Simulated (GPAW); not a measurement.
# 2H-WTe2 monolayer: work function by functional and basis, part 2 of 2

Aim: the work function of both faces of 2H-WTe2 monolayer, and its spread over functionals and bases. Where a layer proves gapped, the work function hangs on where the smearing puts the Fermi level, and the band edges take its place.

GPAW 26.7.0; GPAW, PAW setups; layer in a repeated cell with vacuum, relaxation of atoms and in-plane cell (the session's first sound run).

So far, upper work function (eV): step 3 (plane waves, PBE) 4.16; step 4 (LDA) 4.45; step 5 (RPBE) 4.05; step 6 (GPAW, PAW setups) 4.50.

## Step 7: OptPBE vdW: xc = "optPBE-vdW"

Level of this step: GPAW, PAW setups; slab in vacuum (GPAW).

The same geometry under optPBE-vdW, to see how far the functional moves the levels against the vacuum (the van der Waals functionals take revPBE setups).

run.py

```python
import json
import numpy as np
from ase import Atoms
from gpaw import GPAW, PW

slab = Atoms(
    ['Te', 'W', 'Te'],
    positions=[
        [-0.00000, 2.04935, 7.00000],
        [0.00000, -0.00000, 8.81240],
        [-0.00000, 2.04935, 10.62479]],
    cell=[[3.54959, -0.0, 0.0], [-1.7748, 3.07404, 0.0], [0.0, 0.0, 17.6248]],
    pbc=[True, True, False])

slab.calc = GPAW(mode=PW(400), xc='optPBE-vdW', kpts={'size': (9, 9, 1), 'gamma': True},
                 occupations={'name': 'fermi-dirac', 'width': 0.05}, nbands='160%',
                 convergence={'density': 1e-05}, maxiter=200,
                 poissonsolver={'dipolelayer': 'xy'},
                 symmetry={'tolerance': 1e-3}, txt='slab.txt')
result = {}
energy = slab.get_potential_energy()
fermi = slab.calc.get_fermi_level()
v = slab.calc.get_electrostatic_potential().mean((0, 1)) - fermi
n = slab.calc.get_pseudo_density().mean((0, 1))
L = slab.cell[2, 2]
z = np.arange(len(v)) * L / len(v)
low, high = slab.positions[:, 2].min(), slab.positions[:, 2].max()
below, above = np.interp([low - 4.8, high + 4.8], z, v)
slopes = [np.interp(x, z, np.gradient(v, z)) for x in (low - 4.8, high + 4.8)]
eps = np.array([[slab.calc.get_eigenvalues(k, s) for k in range(len(slab.calc.get_ibz_k_points()))]
                for s in range(slab.calc.get_number_of_spins())]) - fermi
top, bottom = eps[eps < 0].max(), eps[eps > 0].min()
dipole = slab.get_dipole_moment()[2]
print(f'energy {energy:.4f} eV, Fermi level {fermi:.4f} eV, dipole {dipole:.5f} e A')
print(f'potential 4.8 A off the faces, from the Fermi level: lower {below:.4f} eV, upper {above:.4f} eV')
print(f'slope of the potential there: lower {slopes[0]:.5f}, upper {slopes[1]:.5f} eV/A')
print(f'nearest levels on the mesh: {top:.4f} and {bottom:.4f} eV')
print('magnetic moment', round(slab.get_magnetic_moment(), 3))
result.update(energy=energy, fermi=fermi, dipole=dipole, below=below, above=above, slopes=slopes, edges=[top, bottom],
              z=z.tolist(), v=v.tolist(), n=n.tolist(), positions=slab.positions.tolist(),
              forces=slab.get_forces(apply_constraint=False).tolist(), moments=slab.get_magnetic_moments().tolist())
json.dump(result, open('result.json', 'w'))
```

Launch:

```
> OMP_NUM_THREADS=1 OPENBLAS_NUM_THREADS=1 python run.py
```

The program printed:

```text
energy -64.9955 eV, Fermi level 0.8031 eV, dipole -0.00058 e A
potential 4.8 A off the faces, from the Fermi level: lower 4.3835 eV, upper 4.3849 eV
slope of the potential there: lower -0.00040, upper 0.00040 eV/A
nearest levels on the mesh: -0.5411 and 0.5403 eV
magnetic moment 0.0
```

Elapsed: 26 s, on 1 thread of Arm Neoverse V2, shared host; peak memory 0.35 GiB.

This step gave:

* levels nearest the Fermi level on the mesh: -0.5411, 0.5403 eV from the Fermi level
* upper work function: 4.385 eV
* lower work function: 4.384 eV
* upper ionisation energy: 4.926 eV

Electrostatic potential energy of an electron (without an applied field's), less the Fermi level, planar mean against z:

```
z (Å)  electrostatic potential energy of an electron (without an applied field's), less the Fermi level, planar mean (eV)
    0                                                                                                                4.38
    1                                                                                                                4.38
    2                                                                                                                4.38
    3                                                                                                                4.38
    4                                                                                                                4.36
    5                                                                                                                4.09
    6                                                                                                               0.287
    7                                                                                                               -20.9
    8                                                                                                               -5.44
    9                                                                                                               -16.9
   10                                                                                                               -7.87
   11                                                                                                               -13.4
   12                                                                                                                2.87
   13                                                                                                                4.28
   14                                                                                                                4.38
   15                                                                                                                4.38
   16                                                                                                                4.39
   17                                                                                                                4.39
```

The highest filled level lies 0.541 eV under the Fermi level, so the ionisation energy from the upper face is 4.385 + 0.541 = 4.926 eV, against 4.699 eV in the base run.

## Step 8: Self-consistent run: xc = "revPBE"

The same geometry under revPBE, to see how far the functional moves the levels against the vacuum.

run.py, as its differences from that of step 7:

```diff
@@ -14,3 +14,3 @@
 
-slab.calc = GPAW(mode=PW(400), xc='optPBE-vdW', kpts={'size': (9, 9, 1), 'gamma': True},
+slab.calc = GPAW(mode=PW(400), xc='revPBE', kpts={'size': (9, 9, 1), 'gamma': True},
                  occupations={'name': 'fermi-dirac', 'width': 0.05}, nbands='160%',
```

The program printed:

```text
energy -17.1901 eV, Fermi level 1.0447 eV, dipole -0.00058 e A
potential 4.8 A off the faces, from the Fermi level: lower 4.0499 eV, upper 4.0513 eV
slope of the potential there: lower -0.00026, upper 0.00026 eV/A
nearest levels on the mesh: -0.5398 and 0.5392 eV
magnetic moment 0.0
```

Elapsed: 19 s, on 1 thread; peak memory 0.2 GiB.

This step gave:

```
levels nearest the Fermi level on the mesh : -0.5398, 0.5392 eV from the Fermi level
upper work function                        : 4.051 eV
lower work function                        : 4.050 eV
upper ionisation energy                    : 4.591 eV
```

The highest filled level lies 0.540 eV under the Fermi level, so the ionisation energy from the upper face is 4.051 + 0.540 = 4.591 eV, against 4.699 eV in the base run.

## Step 9: Real-space grid: mode = "fd"

A real-space grid is a second complete basis, so it checks the plane-wave result.

run.py, as its differences from that of step 8:

```diff
@@ -3,3 +3,3 @@
 from ase import Atoms
-from gpaw import GPAW, PW
+from gpaw import GPAW
 
@@ -14,3 +14,3 @@
 
-slab.calc = GPAW(mode=PW(400), xc='revPBE', kpts={'size': (9, 9, 1), 'gamma': True},
+slab.calc = GPAW(mode='fd', h=0.18, xc='PBE', kpts={'size': (9, 9, 1), 'gamma': True},
                  occupations={'name': 'fermi-dirac', 'width': 0.05}, nbands='160%',
```

The program printed:

```text
energy -18.2296 eV, Fermi level -4.1628 eV, dipole -0.00010 e A
potential 4.8 A off the faces, from the Fermi level: lower 4.1620 eV, upper 4.1634 eV
slope of the potential there: lower -0.00033, upper 0.00033 eV/A
nearest levels on the mesh: -0.5394 and 0.5387 eV
magnetic moment 0.0
```

Run time: 40 s. Hardware: 1 thread; peak memory 0.37 GiB.

Numbers from this step:

```
dipole along the normal                    : -9.69e-5 e·Å
levels nearest the Fermi level on the mesh : -0.5394, 0.5387 eV from the Fermi level
upper work function                        : 4.163 eV
lower work function                        : 4.162 eV
upper ionisation energy                    : 4.703 eV
```

Electrostatic potential energy of an electron (without an applied field's), less the Fermi level, planar mean against z:

z (Å), electrostatic potential energy of an electron (without an applied field's), less the Fermi level, planar mean (eV) and a bar from the least value:
```
      0.0        4.2 ##############################
      0.5        4.2 ##############################
      1.0        4.2 ##############################
      1.5        4.2 ##############################
      2.0        4.2 ##############################
      2.5        4.2 ##############################
      3.0        4.2 ##############################
      3.5        4.2 ##############################
      4.0        4.1 ##############################
      4.5        4.1 ##############################
      5.0        3.9 ##############################
      5.5        3.2 #############################
      6.0        0.2 #########################
      6.5       -9.6 ##############
      7.0      -21.0 
      7.5      -10.6 ############
      8.0       -5.4 ###################
      8.5      -14.4 ########
      9.0      -17.0 #####
      9.5       -6.6 #################
     10.0       -7.8 ################
     10.5      -20.0 #
     11.0      -13.4 #########
     11.5       -1.3 #######################
     12.0        2.8 ############################
     12.5        3.8 ##############################
     13.0        4.1 ##############################
     13.5        4.1 ##############################
     14.0        4.2 ##############################
     14.5        4.2 ##############################
     15.0        4.2 ##############################
     15.5        4.2 ##############################
     16.0        4.2 ##############################
     16.5        4.2 ##############################
     17.0        4.2 ##############################
     17.5        4.2 ##############################
```

The highest filled level lies 0.539 eV under the Fermi level, so the ionisation energy from the upper face is 4.163 + 0.539 = 4.703 eV, against 4.699 eV in the base run.

## Step 10: Atomic orbitals: mode = "lcao"

Atom-centred orbitals end a few angstrom from the surface, which tests how much the density's tail matters.

run.py, as its differences from that of step 9:

```diff
@@ -14,4 +14,4 @@
 
-slab.calc = GPAW(mode='fd', h=0.18, xc='PBE', kpts={'size': (9, 9, 1), 'gamma': True},
-                 occupations={'name': 'fermi-dirac', 'width': 0.05}, nbands='160%',
+slab.calc = GPAW(mode='lcao', basis='dzp', h=0.18, xc='PBE', kpts={'size': (9, 9, 1), 'gamma': True},
+                 occupations={'name': 'fermi-dirac', 'width': 0.05}, nbands='120%',
                  convergence={'density': 1e-05}, maxiter=200,
```

The program printed:

```text
energy -17.1020 eV, Fermi level -3.9766 eV, dipole -0.00010 e A
potential 4.8 A off the faces, from the Fermi level: lower 3.9759 eV, upper 3.9773 eV
slope of the potential there: lower 0.00000, upper 0.00000 eV/A
nearest levels on the mesh: -0.5302 and 0.5296 eV
magnetic moment 0.0
```

Elapsed: 34 s, on 1 thread; peak memory 0.27 GiB.

This step gave:

```yaml
dipole_along_the_normal: -9.70e-5 e·Å
levels_nearest_the_fermi_level_on_the_mesh: -0.5302, 0.5296 eV from the Fermi level
upper_work_function: 3.977 eV
lower_work_function: 3.976 eV
upper_ionisation_energy: 4.507 eV
```

The highest filled level lies 0.530 eV under the Fermi level, so the ionisation energy from the upper face is 3.977 + 0.530 = 4.507 eV, against 4.699 eV in the base run.

## Step 11: All levels side by side

Times are for 1 thread of Arm Neoverse V2, shared host. The runs compared:

```csv
no.,run,upper ionisation energy (eV),time,memory (GiB)
1,pw,4.699,19 s,0.19
2,LDA,4.980,18 s,0.19
3,RPBE,4.586,20 s,0.2
4,vdW DF2,5.048,27 s,0.35
5,optPBE vdW,4.926,26 s,0.35
6,revPBE,4.591,19 s,0.2
7,fd,4.703,40 s,0.37
8,lcao,4.507,34 s,0.27
```

## Step 12: Side by side

Results and costs are gathered.

This step: comparison of work functions, dipole and cost (GPAW 26.7.0).

Ladder, by row:

```csv
step,code,"work function, upper (eV)","work function, lower (eV)",dipole (e Å),wall time (s),peak memory (GiB),threads
pw,GPAW,4.16,4.159,-5.79e-4,19.08,0.19,1
LDA,GPAW,4.446,4.445,-5.88e-4,18.21,0.19,1
RPBE,GPAW,4.046,4.045,-5.76e-4,19.79,0.2,1
vdW-DF2,GPAW,4.503,4.502,-5.77e-4,26.61,0.35,1
optPBE-vdW,GPAW,4.385,4.384,-5.77e-4,26.17,0.35,1
revPBE,GPAW,4.051,4.05,-5.77e-4,18.75,0.2,1
fd,GPAW,4.163,4.162,-9.69e-5,40.17,0.37,1
lcao,GPAW,3.977,3.976,-9.70e-5,33.75,0.27,1
```

## Step 13: What came out

```yaml
work_function_both_faces_fermi_level_placed_in_the_gap_by_the_smearing: 4.16 eV
ionisation_energy_from_the_upper_face_highest_filled_level_on_the_mesh: 4.70 eV
electron_affinity_from_the_upper_face_lowest_empty_kohn_sham_level_on_the_mesh: 3.62 eV
dipole_along_the_normal: -5.8e-4 e Å, near the numerical noise
```

What this shows: With plane waves and PBE the ionisation energy from the upper face is 4.70 eV and the Kohn-Sham electron affinity 3.62 eV. The levels nearest the Fermi level on the mesh lie 1.08 eV apart, so the slab is gapped there: the smearing puts the Fermi level inside the gap, and from either face the ionisation energy is the work function plus 0.54 eV. Both are Kohn-Sham levels on the mesh, and semilocal gaps are too small, so the affinity tends to come out too large and the ionisation energy too small. Work functions of a gapped slab move with the place of the Fermi level in the gap; over the runs without a planted fault the highest filled level on the mesh lies 4.51 (lcao) to 5.05 eV (vdW-DF2) under the upper vacuum level. With elements this heavy, spin-orbit coupling can move band edges by tenths of an eV. The small printed dipole stands for a step of 9.6 meV from the lower to the upper face, and the probes find 1.4 meV; values this small are near the numerical noise of both. The layer's cell and atoms come from the relaxation; spin-orbit coupling and temperature are left out.

[Logs are printed without paths, hosts, clocks, repeated set-up lines and the standing remarks that a program may print on its own settings, such as how far it seeks lower states.]

[Hosts, paths, dates, database ids (printed as entryN), source tags and the programs' standing remarks are cut or masked in the printed files.]
